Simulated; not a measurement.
**Phonons of GaAs (F-43m) against volume**

Wanted: Grüneisen parameters and pressure coefficients of the modes of GaAs (F-43m).

Calculated with an electronic-structure code; DFT LDA, scalar-relativistic, plane waves, PAW; PAW set soft_1.

### 1. Set-up

Symmetry: F-43m, No. 216, cubic system. The conventional cell has a = 5.654 Å, b = 5.654 Å, c = 5.654 Å, α = 90.00°, β = 90.00°, γ = 90.00°. Nearest to Ga lie 4 As at 2.45 Å. Nearest to As lie 4 Ga at 2.45 Å. Farther neighbours are not listed.

### 2. Relaxation

The cell and atoms are relaxed, since residual forces and stress would shift the frequencies.

Contents of input.yaml:

```yaml
crystal:
  lattice:
    - [0.0, 2.82685, 2.82685]
    - [2.82685, 0.0, 2.82685]
    - [2.82685, 2.82685, 0.0]
  atoms:
    - { symbol: Ga, position: [0.0, 0.0, 0.0] }
    - { symbol: As, position: [0.75, 0.75, 0.75] }
kpoints:
  mp_grid: { grid: [12, 12, 12] }
hamiltonian:
  xc: lda
  pseudopotentials: { kind: paw, paw: { folder: soft_1 }, xc_functional: pbe }
scf:
  occupations: { method: gaussian, width: 0.01 }
output:
  forces: true
  stress: true
  eigenvalues: true
relax:
  adjacent_minimum: "off"
  f_tol: 0.005
  max_steps: 80
  cell: { stress_tol: 0.05 }
```

The run is started by

```
dft run input.yaml --threads 4 --pin off --max-ram 10240MiB --backend cpu --events-out ev --progress --plain --runs-dir out
```

Numbers of over 12 decimals in the logs are rounded to 6 here.

Output:

```text
Engine: dft, aarch64-unknown-linux-gnu
Pseudopotentials: kind: paw
Pseudopotential: Ga, paw, valence charge 13, recommended cutoff 420 eV (normal), soft_1/Ga.paw
Pseudopotential: As, paw, valence charge 15, recommended cutoff 420 eV (normal), soft_1/As.paw
Functional definition: SPW92
  exchange = slater_x
  correlation = pw_c
Crystal: 2 atoms, lattice volume = 45.179 Å³
Basis set: ecut = 420 eV, 893 PW (Γ)
Bands: 18, of which v1, the nominal top of the filled ones, is band 14 counted from 1 (13 counted from 0)
Symmetry: 24 space group operations
Space group: F-43m (ITA 216), of the structure as read, at distance tolerance 3.6e-5 Å
k-points: 72 of 1728 (time reversal used)
Non-local potential: Ga, projectors of the file, l = 0: 2, l = 1: 2, l = 2: 3, l = 3: 1
Non-local potential: As, projectors of the file, l = 0: 2, l = 1: 2, l = 2: 3, l = 3: 1
PAW form: soft (Blöchl's): semilocal exchange-correlation on the pseudo side does not see the compensation charge
PAW frozen core: Ga, regenerated for the run's functional, and the local potential with it (the file was generated under x = pbe(κ = 0.804, μ = 0.219515), c = pbe(β = 0.066725))
PAW frozen core: As, regenerated for the run's functional, and the local potential with it (the file was generated under x = pbe(κ = 0.804, μ = 0.219515), c = pbe(β = 0.066725))
PAW one-centre angular grid: Ga, 590 points (default); XC on 64 Gauss nodes
PAW one-centre angular grid: As, 590 points (default); XC on 64 Gauss nodes
Initial density: superposition of atomic densities (chi_scale 0.1, normalization cell, long waves kept (reshape's long-wave potential 0.00 eV rms))
Initial wavefunctions: pseudopotential atomic-orbital guess
Functional: x = slater, c = lda
SCF iter   1: F=—  HF=-8481.449952 eV  |F-HF|=—  |Δ(HF+E_count)|=         —  Δρ=4.16e-2  dr2=4.85e-1  ethr=3.10e-3  ⟨swp⟩=6.0  Hψ=6237  notcnv=0
preconditioner: auto → none  [insulator: Δε(μ)=0.359 eV  Ē_g=15.753 eV  σ=0.010 eV  W_gap=1.00  n_scr=14 (ndim 8)  ℏωp=23.4 eV  f_vac=0.001  D(μ)=0.00/eV (n_scr^D=0)  ε∞_Penn≈3.2]
SCF iter   2: F=—  HF=-8481.324398 eV  |F-HF|=—  |Δ(HF+E_count)|=   1.26e-1  Δρ=1.71e-2  dr2=7.67e-2  ethr=1.73e-3  ⟨swp⟩=2.0  Hψ=2160  notcnv=0
SCF iter   3: F=—  HF=-8481.305896 eV  |F-HF|=—  |Δ(HF+E_count)|=   1.85e-2  Δρ=5.67e-3  dr2=7.50e-3  ethr=2.74e-4  ⟨swp⟩=2.2  Hψ=2253  notcnv=0
SCF iter   4: F=—  HF=-8481.299854 eV  |F-HF|=—  |Δ(HF+E_count)|=   6.04e-3  Δρ=1.02e-3  dr2=1.69e-4  ethr=2.68e-5  ⟨swp⟩=2.9  Hψ=2371  notcnv=0
SCF iter   5: F=—  HF=-8481.299864 eV  |F-HF|=—  |Δ(HF+E_count)|=   1.07e-5  Δρ=2.03e-4  dr2=1.96e-5  ethr=6.05e-7  ⟨swp⟩=2.0  Hψ=2585  notcnv=0
SCF iter   6: F=—  HF=-8481.299857 eV  |F-HF|=—  |Δ(HF+E_count)|=   7.85e-6  Δρ=6.17e-5  dr2=1.02e-6  ethr=7.01e-8  ⟨swp⟩=2.0  Hψ=2469  notcnv=0
SCF iter   7: F=—  HF=-8481.299856 eV  |F-HF|=—  |Δ(HF+E_count)|=   2.68e-7  Δρ=1.49e-5  dr2=3.93e-8  ethr=3.57e-10  ⟨swp⟩=6.0  Hψ=6716  notcnv=0
SCF iter   8: F=-8481.299856 eV  HF=-8481.299856 eV  |F-HF|=5.37e-9  |Δ(HF+E_count)|=   1.77e-8  Δρ=3.41e-6  dr2=2.38e-9  ethr=1.40e-10  ⟨swp⟩=4.3  Hψ=4780  notcnv=0
SCF 1 converged in 8 iterations: F = -8481.299856 eV  dr2 = 2.38e-9
  greatest PAW one-centre occupation: 0.999 electrons in one spin orbital (limit 2), on the As atom at site 1 (counted from 0), in its partial waves of l = 2
relax step   1: F+E_penalty+E_count = -8481.29985633 eV  Δ(F+E_penalty+E_count) = +0.000e0 eV  max|allowed force component| = 2.566e-18 eV/Å  Δτ_max = 0.0000 Å  P = -1.878 GPa  Ω = 45.179 Å³  (8 SCF iters, dr2 threshold 1.00e-7 eV, accepted)
Crystal: 2 atoms, lattice volume = 44.191 Å³
Basis set: ecut = 420 eV, 869 PW (Γ)
Initial density: handed on by an earlier stage of this run
Initial wavefunctions: those handed on with the density
iter 1 solved again at ethr=1.98e-6 eV; its pass at ethr=3.10e-3 eV (dr2=5.55e-4 eV) is discarded
SCF iter   1: F=—  HF=-8481.307146 eV  |F-HF|=—  |Δ(HF+E_count)|=         —  Δρ=1.03e-3  dr2=5.48e-4  ethr=1.98e-6  ⟨swp⟩=2.1  Hψ=8613  notcnv=0
preconditioner: auto → none  [insulator: Δε(μ)=0.456 eV  Ē_g=15.581 eV  σ=0.010 eV  W_gap=1.00  n_scr=14 (ndim 8)  ℏωp=23.7 eV  f_vac=0.064  D(μ)=0.00/eV (n_scr^D=0)  ε∞_Penn≈3.3]
SCF iter   2: F=—  HF=-8481.307003 eV  |F-HF|=—  |Δ(HF+E_count)|=   1.44e-4  Δρ=4.15e-4  dr2=7.22e-5  ethr=1.96e-6  ⟨swp⟩=2.1  Hψ=1523  notcnv=0
SCF iter   3: F=—  HF=-8481.306990 eV  |F-HF|=—  |Δ(HF+E_count)|=   1.21e-5  Δρ=1.22e-4  dr2=3.44e-6  ethr=2.58e-7  ⟨swp⟩=2.0  Hψ=2240  notcnv=0
SCF iter   4: F=—  HF=-8481.306988 eV  |F-HF|=—  |Δ(HF+E_count)|=   2.21e-6  Δρ=2.97e-5  dr2=2.24e-7  ethr=1.23e-8  ⟨swp⟩=2.0  Hψ=2304  notcnv=0
SCF iter   5: F=-8481.306988 eV  HF=-8481.306988 eV  |F-HF|=5.43e-8  |Δ(HF+E_count)|=   5.02e-8  Δρ=1.10e-5  dr2=4.57e-8  ethr=7.14e-10  ⟨swp⟩=5.0  Hψ=5958  notcnv=0
SCF 2 converged in 5 iterations: F = -8481.306988 eV  dr2 = 4.57e-8
relax step   2: F+E_penalty+E_count = -8481.30698825 eV  Δ(F+E_penalty+E_count) = -7.132e-3 eV  max|allowed force component| = 1.344e-17 eV/Å  Δτ_max = 0.0000 Å  P = -0.351 GPa  Ω = 44.191 Å³  energy of the carried Pulay correction = +1.564e-4 eV  (5 SCF iters, dr2 threshold 2.00e-7 eV, accepted)
Crystal: 2 atoms, lattice volume = 43.970 Å³
iter 1 solved again at ethr=1.04e-7 eV; its pass at ethr=3.10e-3 eV (dr2=2.92e-5 eV) is discarded
SCF iter   1: F=—  HF=-8481.307264 eV  |F-HF|=—  |Δ(HF+E_count)|=         —  Δρ=2.38e-4  dr2=2.89e-5  ethr=1.04e-7  ⟨swp⟩=2.1  Hψ=7558  notcnv=0
preconditioner: auto → none  [insulator: Δε(μ)=0.493 eV  Ē_g=15.597 eV  σ=0.010 eV  W_gap=1.00  n_scr=14 (ndim 8)  ℏωp=23.8 eV  f_vac=0.064  D(μ)=0.00/eV (n_scr^D=0)  ε∞_Penn≈3.3]
SCF iter   2: F=—  HF=-8481.307257 eV  |F-HF|=—  |Δ(HF+E_count)|=   7.19e-6  Δρ=9.64e-5  dr2=3.85e-6  ethr=1.03e-7  ⟨swp⟩=2.5  Hψ=1848  notcnv=0
SCF iter   3: F=—  HF=-8481.307256 eV  |F-HF|=—  |Δ(HF+E_count)|=   5.60e-7  Δρ=3.27e-5  dr2=2.39e-7  ethr=1.38e-8  ⟨swp⟩=3.0  Hψ=2703  notcnv=0
SCF iter   4: F=-8481.307256 eV  HF=-8481.307256 eV  |F-HF|=5.56e-9  |Δ(HF+E_count)|=   1.64e-7  Δρ=7.29e-6  dr2=1.45e-8  ethr=7.14e-10  ⟨swp⟩=5.2  Hψ=6013  notcnv=0
SCF 3 converged in 4 iterations: F = -8481.307256 eV  dr2 = 1.45e-8
relax step   3: F+E_penalty+E_count = -8481.30725582 eV  Δ(F+E_penalty+E_count) = -2.676e-4 eV  max|allowed force component| = 1.344e-17 eV/Å  Δτ_max = 0.0000 Å  P = +0.018 GPa  Ω = 43.970 Å³  energy of the carried Pulay correction = +1.920e-4 eV  (4 SCF iters, dr2 threshold 2.00e-7 eV, accepted)
Initial wavefunctions: pseudopotential atomic-orbital guess (no wavefunctions were taken with the density)
iter 1 solved again at ethr=2.86e-7 eV; its pass at ethr=3.10e-3 eV (dr2=8.00e-5 eV) is discarded
SCF iter   1: F=—  HF=-8481.307065 eV  |F-HF|=—  |Δ(HF+E_count)|=         —  Δρ=2.67e-5  dr2=1.27e-7  ethr=2.86e-7  ⟨swp⟩=3.0  Hψ=9578  notcnv=0
preconditioner: auto → none  [insulator: Δε(μ)=0.492 eV  Ē_g=15.594 eV  σ=0.010 eV  W_gap=1.00  n_scr=14 (ndim 8)  ℏωp=23.8 eV  f_vac=0.067  D(μ)=0.00/eV (n_scr^D=0)  ε∞_Penn≈3.3]
SCF iter   2: F=—  HF=-8481.307065 eV  |F-HF|=—  |Δ(HF+E_count)|=   5.16e-7  Δρ=1.83e-5  dr2=6.26e-8  ethr=4.55e-10  ⟨swp⟩=2.1  Hψ=2159  notcnv=0
SCF iter   3: F=—  HF=-8481.307065 eV  |F-HF|=—  |Δ(HF+E_count)|=  2.96e-10  Δρ=2.28e-6  dr2=1.80e-9  ethr=2.24e-10  ⟨swp⟩=2.1  Hψ=1904  notcnv=0
SCF iter   4: F=—  HF=-8481.307065 eV  |F-HF|=—  |Δ(HF+E_count)|=   5.11e-9  Δρ=1.07e-6  dr2=2.68e-10  ethr=6.42e-12  ⟨swp⟩=2.0  Hψ=2307  notcnv=0
SCF iter   5: F=-8481.307065 eV  HF=-8481.307065 eV  |F-HF|=7.28e-12  |Δ(HF+E_count)|=  1.00e-10  Δρ=2.33e-7  dr2=1.71e-11  ethr=1.00e-12  ⟨swp⟩=4.1  Hψ=6904  notcnv=0
SCF 4 converged in 5 iterations: F = -8481.307065 eV  dr2 = 1.71e-11
relax step   4: F+E_penalty+E_count = -8481.30706505 eV  Δ(F+E_penalty+E_count) = +1.908e-4 eV  max|allowed force component| = 1.279e-17 eV/Å  Δτ_max = 0.0000 Å  P = +0.017 GPa  Ω = 43.970 Å³  stress off target by 1.69e-2 GPa  SCF on the basis re-selected at this cell (its energy is not comparable with the rows above)  (5 SCF iters)
basis re-selected at this cell: Δ(F+E_penalty+E_count) = +1.908e-4 eV, ΔP = -0.001 GPa vs the last step (what re-selecting the basis moved, of the pressure what is left beyond the Pulay correction that the steps carried, after the strain that the cell walked since its last selection, with what the two solves' SCF thresholds leave and, on support functions, any second-order correction that the steps lacked; it is no m [...]
SCF converged after 5 iterations
Free energy (F): -8481.307065 eV
Harris-Foulkes:  -8481.307065 eV  (|F-HF|=7.28e-12)
Internal energy: -8481.307065 eV  (E = F + TS)
E sigma→0 (E₀):  -8481.307065 eV
Fermi energy:    8.222183 eV
--- Per-component energies (eV) ---
  E_band       = -322.453382
  E_kinetic    = 211.345200
  E_local      = -3627.653557  (includes V_loc(G=0)·N_el)
  E_nonlocal   = -481.089220
  E_hartree    = 2116.957866
  E_xc         = -133.899511
  E_vxc        = -131.202580  (∫ρ·V_xc dr)
  E_paw        = -3847.518827  (= ΣΔE_a)
  E_vpaw       = -527.768641  (= ΣTr[D̂ρ^β])
  E_aug_tail   = -0.000221  (compensation charges beyond the density's cutoff)
  E_ewald      = -2723.252505
  E_core_change = 3.803710  (= ΣΔE_core)
  E_smearing   = -0.000000  (= −TS)
  E_closure    = 0.000000  (closes the sum)
  Σ components = -8481.307065   (vs F -8481.307065, Δ=0.00e0)
--- Forces (eV/Å), atoms counted from 1 ---
  atom   1  Ga    -0.00000000    -0.00000000    -0.00000000
  atom   2  As     0.00000000     0.00000000    -0.00000000
  max |Σ_I F_I| component: 2.47e-17 eV/Å
--- Stress (GPa, compression-positive) ---
        0.016942       0.000000       0.000000
        0.000000       0.016942       0.000000
        0.000000       0.000000       0.016942
  P = ⅓ Tr σ = 0.0169 GPa (0.169 kbar)
--- Band table (eV; the first three rows and the last of 72) ---
  k-point 0: bands = [... 10 lower, -5.0030, 7.9759, 7.9759, 7.9759, 8.4682, 11.6729, 11.6729, 11.6729]
  k-point 1: bands = [... 10 lower, -4.9180, 6.7243, 7.8566, 7.8566, 9.3254, 11.8268, 11.8481, 11.8481]
  k-point 2: bands = [... 10 lower, -4.6704, 5.1886, 7.5776, 7.5776, 9.5749, 12.2376, 12.2376, 12.6382]
  k-point 71: bands = [... 10 lower, -2.3288, 1.1766, 4.2924, 4.4830, 12.6303, 12.6404, 13.3673, 13.9476]
--- Relaxed structure (3 steps of the walk, 3 accepted, 1 SCFs on fresh bases) ---
  F+E_penalty+E_count = -8481.30706505 eV   max|allowed force component| = 1.279e-17 eV/Å   (the final SCF, on the basis selected at the relaxed cell)
  cell:  # Å, volume = 43.9695 Å³
    - [0, 2.801392, 2.801392]
    - [2.801392, 0, 2.801392]
    - [2.801392, 2.801392, 0]
  atoms:
    - { symbol: Ga, position: [0, 0, 0] }
    - { symbol: As, position: [0.750000, 0.750000, 0.750000] }
```

It took 7.7 s on 4 threads of Arm Neoverse V1, shared host; peak memory 0.41 GiB.

Step by step:

| step | energy less that of the first step (eV) | largest force component (eV/Å) | pressure (GPa) | volume (Å³) |
| --- | --- | --- | --- | --- |
| 1 | 0.0000 | 0.0000 | -1.88 | 45.18 |
| 2 | -0.0071 | 0.0000 | -0.35 | 44.19 |
| 3 | -0.0074 | 0.0000 | 0.02 | 43.97 |
| 4* | -0.0072 | 0.0000 | 0.02 | 43.97 |

Relaxation steps marked * repeat the geometry before them on a plane-wave basis chosen anew for their cell, so energy and pressure can jump there.

The run keeps the 24 symmetry operations that it works with, so distortions that break them were not tested.

| conventional cell, symmetrised | before | after | change |
| --- | --- | --- | --- |
| a (Å) | 5.654 | 5.603 | -0.9 % |
| b (Å) | 5.654 | 5.603 | -0.9 % |
| c (Å) | 5.654 | 5.603 | -0.9 % |
| volume (Å³/atom) | 22.59 | 21.98 | -2.7 % |

Final coordinates:

```cif
data_structure
_symmetry_space_group_name_H-M 'P 1'
_symmetry_Int_Tables_number 1
_cell_length_a 3.9618
_cell_length_b 3.9618
_cell_length_c 3.9618
_cell_angle_alpha 60.000
_cell_angle_beta 60.000
_cell_angle_gamma 60.000
_cell_volume 43.97
loop_
_atom_site_label
_atom_site_type_symbol
_atom_site_fract_x
_atom_site_fract_y
_atom_site_fract_z
_atom_site_occupancy
Ga1 Ga 0.00000 0.00000 0.00000 1
As2 As 0.75000 0.75000 0.75000 1
```

Numbers from this step:

| Property | Result |
| --- | --- |
| pressure | 0.01694 GPa |
| gap on the k-mesh | 0.4923 eV |
| volume per atom | 21.98 Å³ |

In this step the volume went from 22.59 to 21.98 Å³/atom.

### 3. Tight relaxation

Phonons need small forces and stress, so the relaxation is finished with tight tolerances on 12×12×12 k points.

input.yaml, the sections that differ from step 2:

```yaml
crystal:
  lattice:
    - [0.0, 2.8013923161, 2.8013923161]
    - [2.8013923161, 0.0, 2.8013923161]
    - [2.8013923161, 2.8013923161, 0.0]
  atoms:
    - { symbol: Ga, position: [0.0, 0.0, 0.0] }
    - { symbol: As, position: [0.75, 0.75, 0.75] }
scf:
  occupations: { method: fixed }
relax:
  adjacent_minimum: "off"
  f_tol: 0.001
  max_steps: 60
  cell: { stress_tol: 0.01 }
# kpoints, hamiltonian, output: as in step 2
```

Output:

```text
[...]
Crystal: 2 atoms, lattice volume = 43.970 Å³
Basis set: ecut = 420 eV, 869 PW (Γ)
Bands: 18, of which v1, the nominal top of the filled ones, is band 14 counted from 1 (13 counted from 0)
Symmetry: 24 space group operations
[...]
k-points: 72 of 1728 (time reversal used)
[...]
k-point 71: bands = [... 10 lower, -2.3308, 1.1749, 4.2908, 4.4814, 12.6277, 12.6370, 13.3642, 13.9450]
--- Relaxed structure (2 steps of the walk, 2 accepted, 1 SCFs on fresh bases) ---
[...]
cell:  # Å, volume = 43.9776 Å³
    - [0, 2.801563, 2.801563]
    - [2.801563, 0, 2.801563]
    - [2.801563, 2.801563, 0]
  atoms:
    - { symbol: Ga, position: [0, 0, 0] }
    - { symbol: As, position: [0.750000, 0.750000, 0.750000] }
[key lines of the parts left out:]
SCF converged after 5 iterations
Free energy (F): -8481.307064 eV
Fermi energy:    7.973430 eV
P = ⅓ Tr σ = 0.0034 GPa (0.034 kbar)
```

It took 5.9 s on 4 threads; peak memory 0.39 GiB.

Little changed from the start: no atom moved by 0.005 Å and no cell edge by 0.1 %.

Numbers from this step:

```yaml
pressure: 0.003407 GPa
gap_on_the_k_mesh: 0.4909 eV
volume_per_atom: 21.99 Å³
```

The forces vanish by symmetry and the pressure is 0.003 GPa, within the tolerances set. The cell now holds 21.99 Å³/atom.

(Continued in part 2 of 3.)

[Logs are printed without paths, hosts, clocks, repeated set-up lines and the standing remarks that a program may print on its own settings, such as how far it seeks lower states.]

[Hosts, paths, dates, database ids (printed as entryN), source tags and the programs' standing remarks are cut or masked in the printed files.]
